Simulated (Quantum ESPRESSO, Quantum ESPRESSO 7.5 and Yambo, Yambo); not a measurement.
## A GW chain in Yambo: MgSe (honeycomb monolayer)

Aim: the G0W0 gap of MgSe (honeycomb monolayer) on PBE, step by step.

Calculated with Quantum ESPRESSO 7.5 and Yambo 5.3.0; PBE and many-body steps on it, plane waves.

### 1. Starting point

The cell holds 2 atoms: 1 Mg and 1 Se. Its edges and angles: a = 4.314 Å, b = 4.314 Å, c = 14.000 Å, α = 90.0°, β = 90.0°, γ = 120.0°. Vacuum lies along c.

The structure was relaxed with PBE. The runs that relaxed it are not among those shown.

### 2. Ground state

This step: Quantum ESPRESSO 7.5; DFT, PBE, plane waves, norm-conserving pseudopotentials.

The ground-state density comes first.

The input, pw.in:

```
&control
  calculation = 'scf'
  prefix = 'x'
  outdir = 'o'
  pseudo_dir = 'pseudo'
/
&system
  ibrav = 0
  nat = 2
  ntyp = 2
  ecutwfc = 78.0
  nbnd = 18
  force_symmorphic = .true.
/
&electrons
  conv_thr = 1e-10
  electron_maxstep = 80
  mixing_beta = 0.5
/
ATOMIC_SPECIES
  Mg 24.305 Mg.upf
  Se 78.971 Se.upf
CELL_PARAMETERS angstrom
  4.3139722619 0.0000000000 0.0000000000
  -2.1569861310 3.7360095700 0.0000000000
  0.0000000000 0.0000000000 14.0000000000
ATOMIC_POSITIONS crystal
  Mg 0.3333333333 0.6666666667 0.5000000000
  Se 0.6666666667 0.3333333333 0.5000000000
K_POINTS automatic
  9 9 1 0 0 0
```

Launch:

```
OMP_NUM_THREADS=1 mpirun -n 4 pw.x -nk 4 -in pw.in > pw.out
```

The program printed:

```text
Program PWSCF v.7.5 starts

     This program is part of the open-source Quantum ESPRESSO suite
     for quantum simulation of materials; please cite
         "P. Giannozzi et al., J. Phys.:Condens. Matter 21 395502 (2009);
         "P. Giannozzi et al., J. Phys.:Condens. Matter 29 465901 (2017);
         "P. Giannozzi et al., J. Chem. Phys. 152 154105 (2020);
     in publications or presentations arising from this work. More details at
     Message from routine setup:
     using ibrav=0 with symmetry is DISCOURAGED, use correct ibrav instead

     G-vector sticks info

     bravais-lattice index     =            0
     lattice parameter (alat)  =       8.1522  a.u.
     unit-cell volume          =    1522.6846 (a.u.)^3
     number of atoms/cell      =            2
     number of atomic types    =            2
     number of electrons       =        26.00
     number of Kohn-Sham states=           18
     kinetic-energy cutoff     =      78.0000  Ry
     charge density cutoff     =     312.0000  Ry
     scf convergence threshold =      1.0E-10
     mixing beta               =       0.5000
     number of iterations used =            8  plain     mixing
     Exchange-correlation= PBE
                           (   1   4   3   4   0   0   0)

     celldm(1)=   8.152226  celldm(2)=   0.000000  celldm(3)=   0.000000
     celldm(4)=   0.000000  celldm(5)=   0.000000  celldm(6)=   0.000000

     crystal axes: (cart. coord. in units of alat)
               a(1) = (   1.000000   0.000000   0.000000 )
               a(2) = (  -0.500000   0.866025   0.000000 )
               a(3) = (   0.000000   0.000000   3.245269 )

     reciprocal axes: (cart. coord. in units 2 pi/alat)
               b(1) = (  1.000000  0.577350 -0.000000 )
               b(2) = (  0.000000  1.154701  0.000000 )
               b(3) = (  0.000000 -0.000000  0.308141 )
     Pseudo is Norm-conserving, Zval = 10.0
     Generated using ONCVPSP code by D. R. Hamann
     Using radial grid of 1510 points,  4 beta functions with:
     Pseudo is Norm-conserving + core correction, Zval = 16.0
     Generated using ONCVPSP code by D. R. Hamann
     Using radial grid of 1214 points,  6 beta functions with:
     Mg               10.00    24.30500     Mg( 1.00)
     Se               16.00    78.97100     Se( 1.00)

     12 Sym. Ops. (no inversion) found

   Cartesian axes

     site n.     atom                  positions (alat units)
         1        Mg     tau(   1) = (  -0.0000000   0.5773503   1.6226344  )
         2        Se     tau(   2) = (   0.5000000   0.2886751   1.6226344  )

     number of k points=    12
                       cart. coord. in units 2pi/alat
        k(    1) = (   0.0000000   0.0000000   0.0000000), wk =   0.0246914
        k(    2) = (   0.0000000   0.1283001   0.0000000), wk =   0.1481481
        k(    3) = (   0.0000000   0.2566001   0.0000000), wk =   0.1481481
        k(    4) = (   0.0000000   0.3849002   0.0000000), wk =   0.1481481
        k(    5) = (   0.0000000   0.5132002   0.0000000), wk =   0.1481481
        k(    6) = (   0.1111111   0.1924501   0.0000000), wk =   0.1481481
        k(    7) = (   0.1111111   0.3207501   0.0000000), wk =   0.2962963
        k(    8) = (   0.1111111   0.4490502   0.0000000), wk =   0.2962963
        k(    9) = (   0.1111111   0.5773503   0.0000000), wk =   0.1481481
        k(   10) = (   0.2222222   0.3849002   0.0000000), wk =   0.1481481
        k(   11) = (   0.2222222   0.5132002   0.0000000), wk =   0.2962963
        k(   12) = (   0.3333333   0.5773503   0.0000000), wk =   0.0493827

     Dense  grid:   141641 G-vectors     FFT dimensions: (  45,  45, 150)

     Initial potential from superposition of free atoms

     starting charge      25.9991, renormalised to      26.0000
     Starting wfcs are   14 randomized atomic wfcs +    4 random wfcs

     per-process dynamical memory:    84.3 Mb

     Self-consistent Calculation

     iteration #  1     ecut=    78.00 Ry     beta= 0.50

     Threshold (ethr) on eigenvalues was too large:
     Diagonalizing with lowered threshold

     total energy              =    -361.37192341 Ry
     estimated scf accuracy    <       0.14699359 Ry

     iteration #  2     ecut=    78.00 Ry     beta= 0.50

     total energy              =    -361.40028286 Ry
     estimated scf accuracy    <       0.00766971 Ry

     iteration #  3     ecut=    78.00 Ry     beta= 0.50

     total energy              =    -361.40104125 Ry
     estimated scf accuracy    <       0.00168566 Ry

     iteration #  4     ecut=    78.00 Ry     beta= 0.50

     total energy              =    -361.40115498 Ry
     estimated scf accuracy    <       0.00006586 Ry

     iteration #  5     ecut=    78.00 Ry     beta= 0.50

     total energy              =    -361.40117518 Ry
     estimated scf accuracy    <       0.00001597 Ry

     iteration #  6     ecut=    78.00 Ry     beta= 0.50

     total energy              =    -361.40117789 Ry
     estimated scf accuracy    <       0.00000022 Ry

     iteration #  7     ecut=    78.00 Ry     beta= 0.50

     total energy              =    -361.40117801 Ry
     estimated scf accuracy    <       0.00000004 Ry

     iteration #  8     ecut=    78.00 Ry     beta= 0.50

     total energy              =    -361.40117802 Ry
     estimated scf accuracy    <          1.6E-10 Ry

     iteration #  9     ecut=    78.00 Ry     beta= 0.50

     End of self-consistent calculation

          k = 0.0000 0.0000 0.0000 ( 17739 PWs)   bands (ev):

   -78.1521 -48.8692 -48.8692 -48.7682 -48.7682 -48.7432 -44.9989 -44.8796
   -44.8796 -14.4564  -4.1183  -3.8012  -3.8012  -0.5891   1.9617   2.1147
     3.3066   3.5676

          k = 0.0000 0.1283 0.0000 ( 17728 PWs)   bands (ev):

   -78.1521 -48.8692 -48.8692 -48.7682 -48.7682 -48.7433 -44.9989 -44.8797
   -44.8796 -14.4181  -4.2259  -4.0484  -3.8675  -0.1415   2.1339   2.1516
     3.2636   3.4855

          k = 0.0000 0.2566 0.0000 ( 17746 PWs)   bands (ev):

   -78.1521 -48.8691 -48.8690 -48.7682 -48.7682 -48.7434 -44.9989 -44.8802
   -44.8798 -14.3177  -5.0185  -4.0243  -3.8570   0.6040   2.1289   2.4132
     3.1469   3.8621

          k = 0.0000 0.3849 0.0000 ( 17716 PWs)   bands (ev):

     [... further k-points ...]

     highest occupied, lowest unoccupied level (ev):    -3.2840   -0.5891

!    total energy              =    -361.40117802 Ry
     estimated scf accuracy    <          2.4E-11 Ry

     The total energy is the sum of the following terms:
     one-electron contribution =    -739.31471630 Ry
     hartree contribution      =     361.34436062 Ry
     xc contribution           =     -64.29896791 Ry
     ewald contribution        =      80.86814557 Ry

     convergence has been achieved in   9 iterations

     XML data file, charge density, pseudopotentials, collected wavefunctions

=------------------------------------------------------------------------------=
   JOB DONE.
=------------------------------------------------------------------------------=
```

It took 14 s on 4 MPI ranks of Arm Neoverse V2, shared host; peak memory 0.65 GiB; 54 s of CPU time.

This step gave:

```
total energy               : -4917.1135 eV
gap                        : 2.695 eV
k of the valence top       : 0.3333, 0.3333, 0
k of the conduction bottom : 0, 0, 0
least direct gap           : 3.212 eV
```

The gap is indirect, with the least direct gap 0.52 eV higher.

### 3. Bands along the symmetry lines

Levels along a band path, at the cheap level, show where the edges lie and whether the meshes to come will hold them.

The input, pw.in:

```
&control
  calculation = 'bands'
  prefix = 'x'
  outdir = 'o'
  pseudo_dir = 'pseudo'
/
&system
  ibrav = 0
  nat = 2
  ntyp = 2
  ecutwfc = 78.0
  nbnd = 19
  force_symmorphic = .true.
/
&electrons
  conv_thr = 1e-9
  electron_maxstep = 80
  diago_full_acc = .true.
  diago_thr_init = 5e-6
/
ATOMIC_SPECIES
  Mg 24.305 Mg.upf
  Se 78.971 Se.upf
CELL_PARAMETERS angstrom
  4.3139722619 0.0000000000 0.0000000000
  -2.1569861310 3.7360095700 0.0000000000
  0.0000000000 0.0000000000 14.0000000000
ATOMIC_POSITIONS crystal
  Mg 0.3333333333 0.6666666667 0.5000000000
  Se 0.6666666667 0.3333333333 0.5000000000
K_POINTS crystal
  25
  0.00000000 0.00000000 0.00000000 1
  0.06250000 0.00000000 0.00000000 1
  0.12500000 0.00000000 0.00000000 1
  0.18750000 0.00000000 0.00000000 1
  0.25000000 0.00000000 0.00000000 1
  0.31250000 0.00000000 0.00000000 1
  0.37500000 0.00000000 0.00000000 1
  0.43750000 0.00000000 0.00000000 1
  0.50000000 0.00000000 0.00000000 1
  0.47916667 0.04166667 0.00000000 1
  0.45833333 0.08333333 0.00000000 1
  0.43750000 0.12500000 0.00000000 1
  0.41666666 0.16666666 0.00000000 1
  0.39583333 0.20833333 0.00000000 1
  0.37500000 0.25000000 0.00000000 1
  0.35416666 0.29166666 0.00000000 1
  0.33333333 0.33333333 0.00000000 1
  0.29166666 0.29166666 0.00000000 1
  0.25000000 0.25000000 0.00000000 1
  0.20833333 0.20833333 0.00000000 1
  0.16666666 0.16666666 0.00000000 1
  0.12500000 0.12500000 0.00000000 1
  0.08333333 0.08333333 0.00000000 1
  0.04166667 0.04166667 0.00000000 1
  0.00000000 0.00000000 0.00000000 1
```

The program printed:

```text
[banner, memory and clock lines left out]
Program PWSCF v.7.5 starts

     Atomic positions and unit cell read from directory:
     o/x.save/

     Message from routine setup:
     using ibrav=0 with symmetry is DISCOURAGED, use correct ibrav instead

     G-vector sticks info

     bravais-lattice index     =            0
     lattice parameter (alat)  =       8.1522  a.u.
     unit-cell volume          =    1522.6846 (a.u.)^3
     number of atoms/cell      =            2
     number of atomic types    =            2
     number of electrons       =        26.00
     number of Kohn-Sham states=           19
     kinetic-energy cutoff     =      78.0000  Ry
     charge density cutoff     =     312.0000  Ry
     Exchange-correlation= PBE
                           (   1   4   3   4   0   0   0)

     celldm(1)=   8.152226  celldm(2)=   0.000000  celldm(3)=   0.000000
     celldm(4)=   0.000000  celldm(5)=   0.000000  celldm(6)=   0.000000

     crystal axes: (cart. coord. in units of alat)
               a(1) = (   1.000000   0.000000   0.000000 )
               a(2) = (  -0.500000   0.866025   0.000000 )
               a(3) = (   0.000000   0.000000   3.245269 )

     reciprocal axes: (cart. coord. in units 2 pi/alat)
               b(1) = (  1.000000  0.577350 -0.000000 )
               b(2) = (  0.000000  1.154701  0.000000 )
               b(3) = (  0.000000 -0.000000  0.308141 )
     Pseudo is Norm-conserving, Zval = 10.0
     Generated using ONCVPSP code by D. R. Hamann
     Using radial grid of 1510 points,  4 beta functions with:
     Pseudo is Norm-conserving + core correction, Zval = 16.0
     Generated using ONCVPSP code by D. R. Hamann
     Using radial grid of 1214 points,  6 beta functions with:
     Mg               10.00    24.30500     Mg( 1.00)
     Se               16.00    78.97100     Se( 1.00)

     12 Sym. Ops. (no inversion) found

   Cartesian axes

     site n.     atom                  positions (alat units)
         1        Mg     tau(   1) = (  -0.0000000   0.5773503   1.6226344  )
         2        Se     tau(   2) = (   0.5000000   0.2886751   1.6226344  )

     number of k points=    25
                       cart. coord. in units 2pi/alat
        k(    1) = (   0.0000000   0.0000000   0.0000000), wk =   0.0800000
        k(    2) = (   0.0625000   0.0360844   0.0000000), wk =   0.0800000
        k(    3) = (   0.1250000   0.0721688   0.0000000), wk =   0.0800000
[...]
[... 13 further rows ...]
        k(   24) = (   0.0416667   0.0721688   0.0000000), wk =   0.0800000
        k(   25) = (   0.0000000   0.0000000   0.0000000), wk =   0.0800000

     Dense  grid:   141641 G-vectors     FFT dimensions: (  45,  45, 150)

     The potential is recalculated from file :
     o/x.save/charge-density

     Starting wfcs are   14 randomized atomic wfcs +    5 random wfcs

     Band Structure Calculation

     End of band structure calculation

          k = 0.0000 0.0000 0.0000 ( 17739 PWs)   bands (ev):

   -78.1522 -48.8692 -48.8692 -48.7681 -48.7681 -48.7432 -44.9990 -44.8796
   -44.8796 -14.4563  -4.1183  -3.8012  -3.8012  -0.5891   1.9617   2.1147
     3.3066   3.5676   3.5677

          k = 0.0625 0.0361 0.0000 ( 17741 PWs)   bands (ev):

   -78.1522 -48.8691 -48.8691 -48.7681 -48.7681 -48.7432 -44.9990 -44.8797
[...]
3.3514   3.4647   3.6616

          k = 0.1250 0.0722 0.0000 ( 17728 PWs)   bands (ev):

[...]
3.2123   3.5292   3.9381

[...]
k = 0.0417 0.0722 0.0000 ( 17741 PWs)   bands (ev):

[...]
3.3689   3.4273   3.6972

          k = 0.0000 0.0000 0.0000 ( 17739 PWs)   bands (ev):

   -78.1522 -48.8692 -48.8692 -48.7681 -48.7681 -48.7432 -44.9990 -44.8796
   -44.8796 -14.4563  -4.1183  -3.8012  -3.8012  -0.5891   1.9617   2.1147
     3.3067   3.5676   3.5677

     XML data file, pseudopotentials, collected wavefunctions
```

Run time: 11 s. Hardware: 4 MPI ranks; peak memory 0.46 GiB.

Numbers from this step:

```yaml
gap: 2.695 eV
k_of_the_valence_top: 0.3333, 0.3333, 0
k_of_the_conduction_bottom: 0, 0, 0
least_direct_gap: 3.212 eV
```

The gap is 2.695 eV, as in the run before at this level.

The electronic bands at the labelled points (eV, zero at the top of the highest filled band):

| point | band 10 | band 11 | band 12 | band 13 | band 14 | band 15 | band 16 | band 17 |
| --- | --- | --- | --- | --- | --- | --- | --- | --- |
| Γ | -11.17 | -0.83 | -0.52 | -0.52 | 2.69 | 5.25 | 5.40 | 6.59 |
| halfway | -11.00 | -1.93 | -0.78 | -0.51 | 4.02 | 5.36 | 5.72 | 6.57 |
| M | -10.82 | -2.86 | -1.01 | -0.10 | 4.16 | 4.68 | 7.05 | 7.43 |
| halfway | -10.80 | -2.73 | -1.48 | -0.06 | 4.80 | 5.07 | 7.07 | 7.14 |
| K | -10.77 | -2.53 | -1.97 | 0.00 | 4.96 | 6.30 | 6.48 | 7.09 |
| halfway | -10.96 | -2.09 | -1.02 | -0.42 | 4.51 | 5.30 | 6.00 | 6.33 |
| Γ | -11.17 | -0.83 | -0.52 | -0.52 | 2.69 | 5.25 | 5.40 | 6.59 |

The electronic bands as a text plot (rows in eV, shown from -8.0 to 6.7 only):

```
    6.4 |++++++++++++  +++++          +++++++++++   +++++++++++++
    5.8 |      ++++++++               +    ++++++++++++++++++
    5.2 |+++++++++++++++++         ++++++++++++++++++++++++++++++
    4.6 |                 ++++++++++++              +++
    4.0 |      +++++++++++++++++                       +++
    3.3 |    ++                                           +++
    2.7 |++++                                                ++++
    2.1 |
    1.5 |
    0.9 |
    0.3 |                             ********
   -0.3 |*****************************        *******************
   -1.0 |************************                   *************
   -1.6 |      ***               ******    *********   ***
   -2.2 |         *****                ****      ******
   -2.8 |              **************************
   -3.4 |
   -4.0 |
   -4.6 |
   -5.2 |
   -5.9 |
   -6.5 |
   -7.1 |
   -7.7 |
         Γ                   M           K                      Γ
```

### 4. Empty states on the mesh, 6×6×1 mesh, 65 bands

The sums over transitions need many empty states on a uniform mesh; this step solves for them.

The input, pw.in:

```
&control
  calculation = 'nscf'
  prefix = 'x'
  outdir = 'o'
  pseudo_dir = 'pseudo'
/
&system
  ibrav = 0
  nat = 2
  ntyp = 2
  ecutwfc = 78.0
  nbnd = 65
  force_symmorphic = .true.
/
&electrons
  conv_thr = 1e-9
  electron_maxstep = 80
  diago_full_acc = .true.
  diago_thr_init = 5e-6
/
ATOMIC_SPECIES
  Mg 24.305 Mg.upf
  Se 78.971 Se.upf
CELL_PARAMETERS angstrom
  4.3139722619 0.0000000000 0.0000000000
  -2.1569861310 3.7360095700 0.0000000000
  0.0000000000 0.0000000000 14.0000000000
ATOMIC_POSITIONS crystal
  Mg 0.3333333333 0.6666666667 0.5000000000
  Se 0.6666666667 0.3333333333 0.5000000000
K_POINTS automatic
  6 6 1 0 0 0
```

The program printed:

```text
[banner, memory and clock lines left out]
Program PWSCF v.7.5 starts

     Atomic positions and unit cell read from directory:
     o/x.save/

     Message from routine setup:
     using ibrav=0 with symmetry is DISCOURAGED, use correct ibrav instead

     G-vector sticks info

     bravais-lattice index     =            0
     lattice parameter (alat)  =       8.1522  a.u.
     unit-cell volume          =    1522.6846 (a.u.)^3
     number of atoms/cell      =            2
     number of atomic types    =            2
     number of electrons       =        26.00
     number of Kohn-Sham states=           65
     kinetic-energy cutoff     =      78.0000  Ry
     charge density cutoff     =     312.0000  Ry
     Exchange-correlation= PBE
                           (   1   4   3   4   0   0   0)

     celldm(1)=   8.152226  celldm(2)=   0.000000  celldm(3)=   0.000000
     celldm(4)=   0.000000  celldm(5)=   0.000000  celldm(6)=   0.000000

     crystal axes: (cart. coord. in units of alat)
               a(1) = (   1.000000   0.000000   0.000000 )
               a(2) = (  -0.500000   0.866025   0.000000 )
               a(3) = (   0.000000   0.000000   3.245269 )

     reciprocal axes: (cart. coord. in units 2 pi/alat)
               b(1) = (  1.000000  0.577350 -0.000000 )
               b(2) = (  0.000000  1.154701  0.000000 )
               b(3) = (  0.000000 -0.000000  0.308141 )
     Pseudo is Norm-conserving, Zval = 10.0
     Generated using ONCVPSP code by D. R. Hamann
     Using radial grid of 1510 points,  4 beta functions with:
     Pseudo is Norm-conserving + core correction, Zval = 16.0
     Generated using ONCVPSP code by D. R. Hamann
     Using radial grid of 1214 points,  6 beta functions with:
     Mg               10.00    24.30500     Mg( 1.00)
     Se               16.00    78.97100     Se( 1.00)

     12 Sym. Ops. (no inversion) found

   Cartesian axes

     site n.     atom                  positions (alat units)
         1        Mg     tau(   1) = (  -0.0000000   0.5773503   1.6226344  )
         2        Se     tau(   2) = (   0.5000000   0.2886751   1.6226344  )

     number of k points=     7
                       cart. coord. in units 2pi/alat
        k(    1) = (   0.0000000   0.0000000   0.0000000), wk =   0.0555556
        k(    2) = (   0.0000000   0.1924501   0.0000000), wk =   0.3333333
        k(    3) = (   0.0000000   0.3849002   0.0000000), wk =   0.3333333
        k(    4) = (   0.0000000  -0.5773503   0.0000000), wk =   0.1666667
        k(    5) = (   0.1666667   0.2886751   0.0000000), wk =   0.3333333
        k(    6) = (   0.1666667   0.4811252   0.0000000), wk =   0.6666667
        k(    7) = (   0.3333333   0.5773503   0.0000000), wk =   0.1111111

     Dense  grid:   141641 G-vectors     FFT dimensions: (  45,  45, 150)

     The potential is recalculated from file :
     o/x.save/charge-density

     Starting wfcs are   14 randomized atomic wfcs +   51 random wfcs

     Band Structure Calculation

     End of band structure calculation

          k = 0.0000 0.0000 0.0000 ( 17739 PWs)   bands (ev):

   -78.1522 -48.8692 -48.8692 -48.7681 -48.7681 -48.7432 -44.9990 -44.8796
   -44.8796 -14.4563  -4.1183  -3.8012  -3.8012  -0.5891   1.9617   2.1147
     3.3066   3.5676   3.5676   4.2825   6.3260   6.8384   7.3778   7.6232
[...]
20.8387

          k = 0.0000 0.1925 0.0000 ( 17740 PWs)   bands (ev):

[...]
20.4759

          k = 0.0000 0.3849 0.0000 ( 17716 PWs)   bands (ev):

[...]
17.0309  17.1986  17.2639  18.3152  18.3553  18.5403  18.5859  18.9705
    18.9797  19.4406  19.5024  19.6024  19.6941  20.5216  20.6413  20.8131
    21.3642

          k = 0.0000-0.5774 0.0000 ( 17692 PWs)   bands (ev):

     [... further k-points ...]

     highest occupied, lowest unoccupied level (ev):    -3.2840   -0.5891

     XML data file, pseudopotentials, collected wavefunctions
```

The job ended after 16 s (4 MPI ranks; peak memory 0.74 GiB).

Numbers from this step:

- gap: 2.695 eV
- k of the valence top: 0.3333, 0.3333, 0
- k of the conduction bottom: 0, 0, 0
- least direct gap: 3.212 eV
- k points computed: 7
- lowest point of the top converged band, above the valence top: 23.56 eV

On this mesh the gap is 2.695 eV.

(Continued in part 2 of 2.)

[Paths, hosts, dates, memory and timing lines, banners, echoed tables and standing remarks are left out of the program output.]

[Logs are printed without paths, hosts, clocks, repeated set-up lines and the standing remarks that a program may print on its own settings, such as how far it seeks lower states.]

[Runs of the session that timed out or met a known fault of the program may be left out.]

[Hosts, paths, dates, database ids (printed as entryN), source tags and the programs' standing remarks are cut or masked in the printed files.]
